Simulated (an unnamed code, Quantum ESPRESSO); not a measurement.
Computed results, one entry a study.

```
! title: Mode couplings of IrAu in the L10 ordering in a second program
! method: DFT PBE, scalar-relativistic, plane waves, PAW (and 1 further level or step)
! program: the unnamed code and Quantum ESPRESSO 7.5
! settings of one run: cutoff 420 eV, 6×6×4 k-mesh, Methfessel-Paxton occupations, smearing width 0.2 eV, 8×8×8 scattering mesh, electron occupations off, 2×2×2 q-mesh
! notes: The structure was built from a prototype and need not be the compound’s stable phase. The program’s warnings: eigensolver not converged. The resistivity is not converged: the component that moves most changes by 103 % between the two finest meshes at 300 K. No spin–orbit coupling, which matters for Au and Ir. The structure is a hand-built model. In the run quoted no mode is imaginary at the wavevectors of the 2×2×2 mesh; another run of the session found or stopped at an imaginary mode. Only scattering by harmonic phonons counts; impurities, grain boundaries and thermal expansion are left out. [rest of the remark cut]
! run: PBE, q 2×2×2, k 6×6×4, scattering 8×8×8 (Methfessel–Paxton smearing of 0.2 eV)
! coupling constant λ: 0.606
! log mean phonon energy ħω_log: 9.74 meV
! states at the Fermi level: 1.56 states/eV/spin/cell
! resistivity at 300 K: 15.4, 15.4, 12.6 μΩ cm (xx, yy, zz)
! Drude plasma energy: 7.25, 7.25, 7.17 eV (xx, yy, zz)
! resistivity times mean free path: 4.88, 4.88, 5.08 × 10⁻¹⁶ Ω m² (xx, yy, zz)
! Hall coefficient at 300 K: 9.3, 9.3, 12 (field along x, y, z) × 10⁻¹¹ m³/C
! change between its two finest scattering meshes: λ 36 %, resistivity at 300 K 103 %
! time of that run: 53 s
CELL_PARAMETERS angstrom
2.85140 0.00000 0.00000
0.00000 2.85140 0.00000
0.00000 0.00000 3.95058
ATOMIC_POSITIONS crystal
Au 0.00000 0.00000 0.00000
Ir 0.50000 0.50000 0.50000
```

Wall times in the study that this comes from, which may hold more runs than are used here (PBE, IrAu, 2 atoms), on shared hosts:

| program | run | k-mesh | cutoff | q-mesh | dense mesh | hardware | runs | wall time |
| --- | --- | --- | --- | --- | --- | --- | --- | --- |
| unnamed code | SCF | 6×6×4 | 420 eV | – | – | 4 threads of Arm Neoverse V2 | 1 | 0.38 s |
| unnamed code | cell relaxation | 10×10×8 | 420 eV | – | – | 4 threads of Arm Neoverse V2 | 2 | 5.2 to 6.6 s each |
| unnamed code | DFPT phonons and electron-phonon coupling | 6×6×4 | 420 eV | 2×2×2 | 8×8×8 | 4 threads of Arm Neoverse V2 | 1 | 53 s |

Each time is that of one step. Some steps read the files of earlier runs, which need not all be listed here.

[Logs are printed without paths, hosts, clocks, repeated set-up lines and the standing remarks that a program may print on its own settings, such as how far it seeks lower states.]

[Hosts, paths, dates, database ids (printed as entryN), source tags and the programs' standing remarks are cut or masked in the printed files.]
